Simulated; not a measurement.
Records of electronic-structure calculations.

## Simulated STM of V monolayer on Mo(100), started antiferromagnetic

The cell holds 12 atoms: 10 Mo and 2 V. Its edges and angles: a = 4.455 Å, b = 4.455 Å, c = 24.869 Å, α = 90.0°, β = 90.0°, γ = 90.0°. Vacuum lies along c.

```xyz
12
Lattice="4.4548 0.0000 0.0000 0.0000 4.4548 0.0000 0.0000 0.0000 24.8689" Properties=species:S:1:pos:R:3
Mo    0.0000    2.2274    8.5000
Mo    2.2274    0.0000    8.5000
Mo    0.0000    0.0000   10.0750
Mo    2.2274    2.2274   10.0750
Mo    0.0000    2.2274   11.6394
Mo    2.2274    0.0000   11.6394
Mo    0.0000    0.0000   13.2232
Mo    2.2274    2.2274   13.2232
Mo    0.0000    2.2274   14.8287
Mo    2.2274    0.0000   14.8287
V     0.0000    0.0000   16.1806
V     2.2274    2.2274   16.1806
```

* method: plane-wave DFT, PBE, built-in PAW; Tersoff-Hamann images (and 3 further levels or steps)
* program: unnamed code
* settings of one run: cutoff 420 eV, 14×14×1 k-mesh, Fermi-Dirac occupations, smearing width 0.05 eV, collinear spin, surface V monolayer on Mo(100), started antiferromagnetic, biases (-0.05, -0.4, -1.2, 0.05, 0.4, 1.2) V, heights (3, 5) Å, PAW set soft 2, starting moments 0 0 0 0 0 0 0 0 0 0 3 -3 μB
* cost: 6 runs, 19 min in all on 4 threads of Intel Xeon Platinum 8259CL at 2.50GHz (Skylake/Cascade Lake), shared host (the runs of this entry)
* notes: The run is spin-polarised, with a total moment of 2.95 μB a cell (absolute 4.19). The program’s warnings: seeded moment not kept and xc potential rough in thin density. Windows of 0.1 eV or less hold few states of the mesh, so their images are sensitive to sampling. The in-plane cell was held at the value typed in, not relaxed. Spin-orbit coupling is left out, which matters for the bands of elements this heavy.
* work function: 3.55 eV
* filled states, sample bias -0.05 V, setpoint the mean density at 3 Å: corrugation 0.23 Å, highest over V
* filled states, sample bias -0.05 V, setpoint the mean density at 5 Å: corrugation 0.025 Å, highest over V
* filled states, sample bias -0.4 V, setpoint the mean density at 3 Å: corrugation 0.037 Å, highest 1.6 Å off the nearest upper atom (V)
* filled states, sample bias -0.4 V, setpoint the mean density at 5 Å: corrugation 0.015 Å, highest over Mo
* filled states, sample bias -1.2 V, setpoint the mean density at 3 Å: corrugation 0.075 Å, highest over Mo
* filled states, sample bias -1.2 V, setpoint the mean density at 5 Å: corrugation 0.025 Å, highest over Mo
* empty states, sample bias +0.05 V, setpoint the mean density at 3 Å: corrugation 0.079 Å, highest over Mo
* empty states, sample bias +0.05 V, setpoint the mean density at 5 Å: corrugation 0.026 Å, highest over Mo
* empty states, sample bias +0.4 V, setpoint the mean density at 3 Å: corrugation 0.039 Å, highest over V
* empty states, sample bias +0.4 V, setpoint the mean density at 5 Å: corrugation 0.0032 Å, too flat to name a site
* empty states, sample bias +1.2 V, setpoint the mean density at 3 Å: corrugation 0.23 Å, highest over V
* empty states, sample bias +1.2 V, setpoint the mean density at 5 Å: corrugation 0.031 Å, highest over V

The bright spots lie over V or, by bias and height, over a site between the upper atoms or, by bias and height, over Mo in the filled states and over Mo or, by bias and height, over V in the empty states, with corrugations from 0.0032 to 0.23 Å. Between 3 and 5 Å the density falls as exp(−2κz) with κ from 0.89 to 1.03 Å⁻¹, so the current drops by a factor of 5.9 to 7.8 per ångström.

[Logs are printed without paths, hosts, clocks, repeated set-up lines and the standing remarks that a program may print on its own settings, such as how far it seeks lower states.]

[Hosts, paths, dates, database ids (printed as entryN), source tags and the programs' standing remarks are cut or masked in the printed files.]
